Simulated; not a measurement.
# Simulated STM of Cr monolayer on Rh(100), started antiferromagnetic, part 2 of 3

What would an STM show on Cr monolayer on Rh(100), started antiferromagnetic at several biases?

Plane-wave DFT, PBE, built-in PAW (the session's first sound run).

So far, work function, upper face (eV): step 2 (relaxation) 4.46.

### Step 3. Images and spectra

This step: plane-wave DFT, PBE, built-in PAW; Tersoff-Hamann images.

In the Tersoff-Hamann model the current follows the density of the states between the Fermi level and the bias, at the tip's place. That density is a faint tail, so the mesh is dense, empty bands are added and converged tightly, and narrow windows give the spectrum.

input.yaml reads:

```yaml
crystal:
  lattice:
    - [3.8, 0.0, 0.0]
    - [0.0, 3.8, 0.0]
    - [0.0, 0.0, 24.575915493]
  atoms:
    - { symbol: Rh, position: [0.0, 0.0, 0.3458670747] }
    - { symbol: Rh, position: [0.5, 0.5, 0.3458670747] }
    - { symbol: Rh, position: [0.0, 0.5, 0.4231785385] }
    - { symbol: Rh, position: [0.5, 0.0, 0.4231785385] }
    - { symbol: Rh, position: [0.0, 0.0, 0.5007754925] }
    - { symbol: Rh, position: [0.5, 0.5, 0.5007754933] }
    - { symbol: Rh, position: [0.0, 0.5, 0.581512366] }
    - { symbol: Rh, position: [0.5, 0.0, 0.581512366] }
    - { symbol: Cr, position: [0.0, 0.0, 0.6543285288], spin: 3.0 }
    - { symbol: Cr, position: [0.5, 0.5, 0.6543285429], spin: -3.0 }
magnetization:
  spin_polarized: true
kpoints:
  mp_grid: { grid: [16, 16, 1] }
hamiltonian:
  xc: pbe
scf:
  occupations: { method: fermi_dirac, width: 0.05 }
  convergence: { dr2_threshold: 1.0e-09 }
  n_extra_bands: 22
efield:
  axis: 3
  dipole_correction: true
  ramp_position: 0.97
  ramp_width: 0.06
output:
  band_densities:
    - { e_range: [-0.1, 0] }
    - { e_range: [-0.5, 0] }
    - { e_range: [-1.0, 0] }
    - { e_range: [0, 0.1] }
    - { e_range: [0, 0.5] }
    - { e_range: [0, 1.0] }
    - { e_range: [-2.0, -1.8] }
    - { e_range: [-1.8, -1.6] }
    - { e_range: [-1.6, -1.4] }
    - { e_range: [-1.4, -1.2] }
    - { e_range: [-1.2, -1.0] }
    - { e_range: [-1.0, -0.8] }
    - { e_range: [-0.8, -0.6] }
    - { e_range: [-0.6, -0.4] }
    - { e_range: [-0.4, -0.2] }
    - { e_range: [-0.2, 0.0] }
    - { e_range: [0.0, 0.2] }
    - { e_range: [0.2, 0.4] }
    - { e_range: [0.4, 0.6] }
    - { e_range: [0.6, 0.8] }
    - { e_range: [0.8, 1.0] }
    - { e_range: [1.0, 1.2] }
    - { e_range: [1.2, 1.4] }
    - { e_range: [1.4, 1.6] }
    - { e_range: [1.6, 1.8] }
    - { e_range: [1.8, 2.0] }
  band_residual_tolerance: 0.0001
  dos: { projected: true, e_range: [-5, 4] }
  write_potential: true
  write_density: true
  volumetric_format: npy
```

Command:

```sh
> dft run input.yaml --threads 4 --pin off --max-ram 6144MiB --backend cpu --events-out ev --progress --plain --runs-dir out
```

Numbers of over 12 decimals in the logs are rounded to 6 here.

Log:

```text
[...]
Crystal: 10 atoms, lattice volume = 354.876 Å³
Basis set: ecut = 420 eV, 6923 PW (Γ)
Bands: 104, of which v1, the nominal top of the filled ones, is band 82 counted from 1 (81 counted from 0)
Symmetry: 8 space group operations
k-points: 45 of 256
[...]
Starting moments: Σ|m| = 6 μB on 2 of 10 sites
[...]
SCF iter   1: F=—  HF=-57980.008183 eV  |F-HF|=—  |Δ(HF+E_count)|=         —  Δρ=4.02e-2 (↑4.02e-2 ↓4.02e-2)  dr2=2.95e1  dr2_m=6.41e-1  M=-0.001 μB ∫|m|=4.519 μB  β_m=0.30  ethr=3.10e-3  p=-0.000 e·Å  D=-1.11e-6 V/Å  ΔV_dip=0.00 eV  dr2_dipole=2.05e-1  V_vac-E_F(+/−)=5.85/5.85 eV  ⟨swp⟩=7.6  Hψ=39438  notcnv=0  defer=229
[...]
SCF iter  16: F=-57974.007537 eV  HF=-57974.007537 eV  |F-HF|=5.68e-10  |Δ(HF+E_count)|=  4.22e-10  Δρ=1.89e-7 (↑1.87e-7 ↓1.89e-7)  dr2=6.79e-10  dr2_m=8.25e-11  M=0.000 μB ∫|m|=6.770 μB  ethr=1.00e-12  p=0.041 e·Å  D=2.09e-2 V/Å  ΔV_dip=-0.51 eV  dr2_dipole=2.72e-10  V_vac-E_F(+/−)=4.50/5.01 eV  ⟨swp⟩=15.4  Hψ=42263  notcnv=0
SCF 1 converged in 16 iterations: F = -57974.007537 eV  dr2 = 6.79e-10
[...]
solved again in the potential of the output density, not every published eigenvalue holds within its bar: in spin ↑, 979 eigenvalues moved, the lowest at band 6; the one that moved furthest (k=44, band 9), published at -64.160 eV, moved by 0.00022 eV, against a bar of 0.00014 eV; in spin ↓, 981 eigenvalues moved, the lowest at band 6; the one that moved furthest (k=0, band 39), published at -35.446 eV, moved by 0.000 [...]
[...]
SCF converged after 16 iterations
Magnetization: 0.0000 μB (82.0000 up, 82.0000 down)
Absolute magnetization: 6.7700 μB (∫|ρ↑−ρ↓|, with the PAW one-centre terms)
[...]
Per-site moments (μB) at R_I (Å): [(-0.047152, 1.108390), (0.047152, 1.108390), (-6.584283983799379e-7, 1.108390), (-6.584283985743931e-7, 1.108390), (0.074901, 1.108390), (-0.074901, 1.108390), (1.334154960697781e-7, 1.076648), (1.3341549611394584e-7, 1.076648), (2.808533, 1.076648), (-2.808530, 1.076648)]
Free energy (F): -57974.007537 eV
[...]
Internal energy: -57973.898948 eV  (E = F + TS)
E sigma→0 (E₀):  -57973.953242 eV
Entropy (-TS):   -0.108589 eV (-10.859 meV/atom)
Fermi energy:    5.312130 eV
Dipole field:    D = 0.020865 V/Å  (p = 0.040921 e·Å, saw-weighted, corrected)
Work function:   Φ+ = 4.4958 eV   Φ− = 5.0086 eV
[...]
--- Band table (eV; the first three rows and the last of 90) ---
  k-point 0 ↑: bands = [... 78 lower, 5.5626, 5.6060, 5.6060, 5.7650, 5.9110, 5.9746, 5.9746, 6.3037, ... 18 higher]
  k-point 1 ↑: bands = [... 78 lower, 5.5217, 5.5941, 5.6176, 5.7208, 5.8190, 5.9002, 5.9631, 6.2013, ... 18 higher]
  k-point 2 ↑: bands = [... 78 lower, 5.3978, 5.5394, 5.5512, 5.5848, 5.7086, 5.8199, 5.8576, 6.0037, ... 18 higher]
  k-point 44 ↓: bands = [... 78 lower, 4.9276, 4.9276, 5.3429, 5.5183, 5.7082, 5.7082, 5.9154, 5.9978, ... 18 higher]
--- Band densities, each state counted as filled ---
  window                                       electrons  max residual (eV)  cut levels
  e_range: [-0.1, 0]                 0.585938 + 0.585938             3.9e-6           0
  e_range: [-0.5, 0]                 3.941406 + 3.941406             3.9e-6           0
  e_range: [-1, 0]                   8.679688 + 8.679688             3.9e-6           0
  e_range: [0, 0.1]                  0.675781 + 0.675781             8.7e-6           0
  e_range: [0, 0.5]                  3.730469 + 3.730469             1.3e-5           0
  e_range: [0, 1]                    6.847656 + 6.847656             5.0e-5           0
  e_range: [-2, -1.8]                1.535156 + 1.535156             2.7e-6           0
  e_range: [-1.8, -1.6]              1.515625 + 1.515625             2.7e-6           0
  e_range: [-1.6, -1.4]              1.687500 + 1.687500             2.8e-6           0
  e_range: [-1.4, -1.2]              1.273438 + 1.273438             2.7e-6           0
  e_range: [-1.2, -1]                1.835938 + 1.835938             2.7e-6           0
  e_range: [-1, -0.8]                1.636719 + 1.636719             2.7e-6           0
  e_range: [-0.8, -0.6]              2.191406 + 2.191406             2.9e-6           0
  e_range: [-0.6, -0.4]              1.945312 + 1.945312             2.9e-6           0
  e_range: [-0.4, -0.2]              1.492188 + 1.492188             2.8e-6           0
  e_range: [-0.2, 0]                 1.414062 + 1.414062             3.9e-6           0
  e_range: [0, 0.2]                  1.527344 + 1.527344             1.2e-5           0
  e_range: [0.2, 0.4]                1.503906 + 1.503906             1.3e-5           0
  e_range: [0.4, 0.6]                1.617188 + 1.617188             5.0e-5           0
  e_range: [0.6, 0.8]                1.398438 + 1.398438             4.5e-5           0
  e_range: [0.8, 1]                  0.800781 + 0.800781             4.0e-5           0
  e_range: [1, 1.2]                  0.425781 + 0.425781             3.8e-5           0
  e_range: [1.2, 1.4]                0.253906 + 0.253906             3.1e-5           0
  e_range: [1.4, 1.6]                0.667969 + 0.667969             4.6e-5           0
  e_range: [1.6, 1.8]                0.445312 + 0.445312             3.1e-5           0
  e_range: [1.8, 2]                  0.750000 + 0.750000             4.0e-5           0
```

Elapsed: 64 s, on 4 threads of AMD EPYC 9R45, shared host; peak memory 3.5 GiB.

In the SCF lines HF is the Harris–Foulkes energy and dr2 the Hartree energy of the density residual, in eV; the loop may stop once dr2 is under the threshold and the program's other checks hold. Hψ counts applications of the Hamiltonian.

This step gave:

```yaml
energy_at_zero_smearing: -57973.9532 eV
work_function_upper_face: 4.496 eV
work_function_lower_face: 5.009 eV
dipole_along_the_normal: 0.04092 e·Å
decay_constant_at_minus_0p1_v: 1.140 Å⁻¹
decay_constant_at_minus_0p5_v: 1.126 Å⁻¹
decay_constant_at_minus_1_v: 1.149 Å⁻¹
decay_constant_at_plus_0p1_v: 1.072 Å⁻¹
decay_constant_at_plus_0p5_v: 1.087 Å⁻¹
decay_constant_at_plus_1_v: 1.071 Å⁻¹
step_between_the_vacuum_levels: -0.5128 eV
```

Tip height over the top atom over a1 and a2. Constant current at the density 3.905e-04 e/Å^3, sample bias +0.5 V.

Ten even steps from '_' (2.985 Å) to '@' (3.005 Å):
```
@@@@@@@@@@@@%%##**==--..________..--==**##%%@@@@@@@@@@
@@@@@@@@@@@@@@%%**++==::........::==++**%%@@@@@@@@@@@@
@@@@@@@@@@@@@@%%##**++--::::::::--++**##%%@@@@@@@@@@@@
@@@@@@@@@@@@@@@@%%##**++==----==++**##%%@@@@@@@@@@@@@@
@@@@@@@@@@@@@@@@@@%%##**++++++++**##%%@@@@@@@@@@@@@@@@
%%%%@@@@@@@@@@@@@@@@%%####****####%%@@@@@@@@@@@@@@@@%%
####%%%%@@@@@@@@@@@@@@%%%%%%%%%%%%@@@@@@@@@@@@@@%%%%##
******##%%@@@@@@@@@@@@@@@@%%%%@@@@@@@@@@@@@@@@%%##****
====++**##%%@@@@@@@@@@@@@@@@@@@@@@@@@@@@@@@@%%##**++==
----==++**##%%@@@@@@@@@@@@@@@@@@@@@@@@@@@@%%##**++==--
....::--++**##%%@@@@@@@@@@@@@@@@@@@@@@@@%%##**++--::..
____..::==++##%%@@@@@@@@@@@@@@@@@@@@@@@@%%##++==::..__
____..::--++**%%%%@@@@@@@@@@@@@@@@@@@@%%%%**++--::..__
____..::--++**%%%%@@@@@@@@@@@@@@@@@@@@%%%%**++--::..__
____..::==++##%%@@@@@@@@@@@@@@@@@@@@@@@@%%##++==::..__
....::--++**##%%@@@@@@@@@@@@@@@@@@@@@@@@%%##**++--::..
----==++**##%%@@@@@@@@@@@@@@@@@@@@@@@@@@@@%%##**++==--
====++**##%%@@@@@@@@@@@@@@@@@@@@@@@@@@@@@@@@%%##**++==
******##%%@@@@@@@@@@@@@@@@%%%%@@@@@@@@@@@@@@@@%%##****
####%%%%@@@@@@@@@@@@@@%%%%%%%%%%%%@@@@@@@@@@@@@@%%%%##
%%%%@@@@@@@@@@@@@@@@%%####****####%%@@@@@@@@@@@@@@@@%%
@@@@@@@@@@@@@@@@@@%%##**++++++++**##%%@@@@@@@@@@@@@@@@
@@@@@@@@@@@@@@@@%%##**++==----==++**##%%@@@@@@@@@@@@@@
@@@@@@@@@@@@@@%%##**++--::::::::--++**##%%@@@@@@@@@@@@
@@@@@@@@@@@@@@%%**++==::........::==++**%%@@@@@@@@@@@@
@@@@@@@@@@@@%%##**==--..________..--==**##%%@@@@@@@@@@
@@@@@@@@@@@@%%##**==--..________..--==**##%%@@@@@@@@@@
```
Columns: a1 from 0 to 0.963; rows upwards: a2 from 0 to 0.963.

Tip height over the top atom over a1 and a2. Constant current at the density 1.611e-05 e/Å^3, sample bias +1 V.

Ten even steps from '_' (4.993 Å) to '@' (5.006 Å):
```
@@@@@@@@%%##**++==--::____________::--==++**##%%@@@@@@
@@@@@@@@%%##**++==--::..________..::--==++**##%%@@@@@@
@@@@@@%%##****++==----::........::----==++****##%%@@@@
%%%%%%####****++==------::::::::------==++****####%%%%
######********++====----------------====++********####
************++++++====================++++++**********
++++++++++++++++++++++++++++++++++++++++++++++++++++++
--==========++++++********************++++++==========
----------====++********########********++====--------
..::::------==++****####%%%%%%%%####****++==------::::
____..::----==++****##%%%%@@@@%%%%##****++==----::..__
______..::--==++**##%%%%@@@@@@@@%%%%##**++==--::..____
______..::--==++**##%%@@@@@@@@@@@@%%##**++==--::..____
______..::--==++**##%%@@@@@@@@@@@@%%##**++==--::..____
______..::--==++**##%%%%@@@@@@@@%%%%##**++==--::..____
____..::----==++****##%%%%@@@@%%%%##****++==----::..__
..::::------==++****####%%%%%%%%####****++==------::::
----------====++********########********++====--------
--==========++++++********************++++++==========
++++++++++++++++++++++++++++++++++++++++++++++++++++++
************++++++====================++++++**********
######********++====----------------====++********####
%%%%%%####****++==------::::::::------==++****####%%%%
@@@@@@%%##****++==----::........::----==++****##%%@@@@
@@@@@@@@%%##**++==--::..________..::--==++**##%%@@@@@@
@@@@@@@@%%##**++==--::____________::--==++**##%%@@@@@@
@@@@@@@@%%##**++----..____________..----++**##%%@@@@@@
```
Columns: a1 from 0 to 0.963; rows upwards: a2 from 0 to 0.963.

Tip height over the top atom over a1 and a2. Constant current at the density 6.611e-06 e/Å^3, sample bias -0.5 V, tip polarisation 0.4 along the up spin.

Ten even steps from '_' (4.982 Å) to '@' (5.010 Å):
```
@@@@@@@@@@@@%%%%%%%%################%%%%%%%%@@@@@@@@@@
@@@@@@@@@@@@%%%%%%####################%%%%%%@@@@@@@@@@
@@@@@@@@@@%%%%%%########********########%%%%%%@@@@@@@@
@@@@@@@@%%%%%%######****************######%%%%%%@@@@@@
@@@@@@%%%%%%####******++++++++++++******####%%%%%%@@@@
@@%%%%%%%%####****++++++========++++++****####%%%%%%%%
%%%%%%%%####****++++====--------====++++****####%%%%%%
%%%%%%####****++++==------::::------==++++****####%%%%
%%%%######**++++==----::::::::::::----==++++**######%%
########****++==----::............::----==++****######
########**++++==--::......____......::--==++++**######
######****++==----::....________....::----==++****####
######****++==--::::..____________..::::--==++****####
######****++==--::::..____________..::::--==++****####
######****++==----::....________....::----==++****####
########**++++==--::......____......::--==++++**######
########****++==----::............::----==++****######
%%%%######**++++==----::::::::::::----==++++**######%%
%%%%%%####****++++==------::::------==++++****####%%%%
%%%%%%%%####****++++====--------====++++****####%%%%%%
@@%%%%%%%%####****++++++========++++++****####%%%%%%%%
@@@@@@%%%%%%####******++++++++++++******####%%%%%%@@@@
@@@@@@@@%%%%%%######****************######%%%%%%@@@@@@
@@@@@@@@@@%%%%%%########********########%%%%%%@@@@@@@@
@@@@@@@@@@@@%%%%%%####################%%%%%%@@@@@@@@@@
@@@@@@@@@@@@%%%%%%%%################%%%%%%%%@@@@@@@@@@
@@@@@@@@@@@@@@%%%%%%################%%%%%%@@@@@@@@@@@@
```
Columns: a1 from 0 to 0.963; rows upwards: a2 from 0 to 0.963.

Tip height over the top atom over a1 and a2. Constant current at the density 1.062e-03 e/Å^3, sample bias -1 V, tip polarisation 0.4 along the up spin.

Values in Å, 12 rows by 16 columns, each cell a mean:
```
3.034 3.032 3.028 3.023 3.017 3.011 3.007 3.004 3.003 3.005 3.008 3.013 3.019 3.025 3.030 3.033
3.029 3.027 3.023 3.017 3.010 3.004 2.999 2.996 2.995 2.997 3.001 3.007 3.013 3.020 3.025 3.028
3.022 3.020 3.015 3.008 3.001 2.994 2.988 2.984 2.983 2.985 2.990 2.996 3.004 3.012 3.017 3.021
3.014 3.012 3.007 2.998 2.990 2.982 2.975 2.970 2.969 2.972 2.978 2.985 2.994 3.002 3.009 3.013
3.008 3.005 3.000 2.991 2.981 2.972 2.963 2.958 2.957 2.959 2.967 2.975 2.985 2.995 3.002 3.007
3.005 3.003 2.997 2.988 2.977 2.967 2.958 2.952 2.950 2.954 2.961 2.971 2.981 2.992 2.999 3.004
3.006 3.003 2.998 2.989 2.978 2.968 2.959 2.953 2.952 2.955 2.963 2.972 2.982 2.993 3.000 3.005
3.010 3.008 3.002 2.994 2.985 2.976 2.968 2.963 2.961 2.964 2.971 2.979 2.989 2.998 3.005 3.009
3.017 3.015 3.011 3.003 2.995 2.987 2.981 2.976 2.975 2.978 2.983 2.990 2.998 3.006 3.013 3.016
3.025 3.023 3.019 3.013 3.005 2.999 2.993 2.990 2.989 2.991 2.995 3.001 3.008 3.015 3.021 3.024
3.032 3.030 3.026 3.020 3.014 3.008 3.003 3.000 3.000 3.001 3.005 3.010 3.016 3.023 3.028 3.031
3.035 3.033 3.030 3.024 3.018 3.013 3.008 3.005 3.005 3.006 3.010 3.015 3.020 3.026 3.031 3.034
```
Columns: a1 from 0 to 0.963; rows upwards: a2 from 0 to 0.963.

Density over a1 and a2. Constant height 5 Å over the top atom, sample bias +0.5 V, tip polarisation 0.4 along the up spin.

Ten even steps from '0' (4.63 × 1e-6 e/Å³) to '9' (5.49 × 1e-6 e/Å³):
```
999988776655444455667788999
999988776554444445567788999
999887766554444445566778899
988877665544333344556677888
888776655443333334455667788
777766554433222233445566777
777665544332222223344556677
666655443222111122234455666
665554432211111111223445556
555544332111000011123344555
554443322110000001122334445
444433221100000000112233444
444433221100000000112233444
444433221100000000112233444
444433221100000000112233444
554443322110000001122334445
555544332111000011123344555
665554432211111111223445556
666655443222111122234455666
777665544332222223344556677
777766554433222233445566777
888776655443333334455667788
988877665544333344556677888
999887766554444445566778899
999988776554444445567788999
999988776655444455667788999
999998776655444455667789999
```
Columns: a1 from 0 to 0.963; rows upwards: a2 from 0 to 0.963.

(Part 2 of 3 ends here.)

[Logs are printed without paths, hosts, clocks, repeated set-up lines and the standing remarks that a program may print on its own settings, such as how far it seeks lower states.]

[Hosts, paths, dates, database ids (printed as entryN), source tags and the programs' standing remarks are cut or masked in the printed files.]
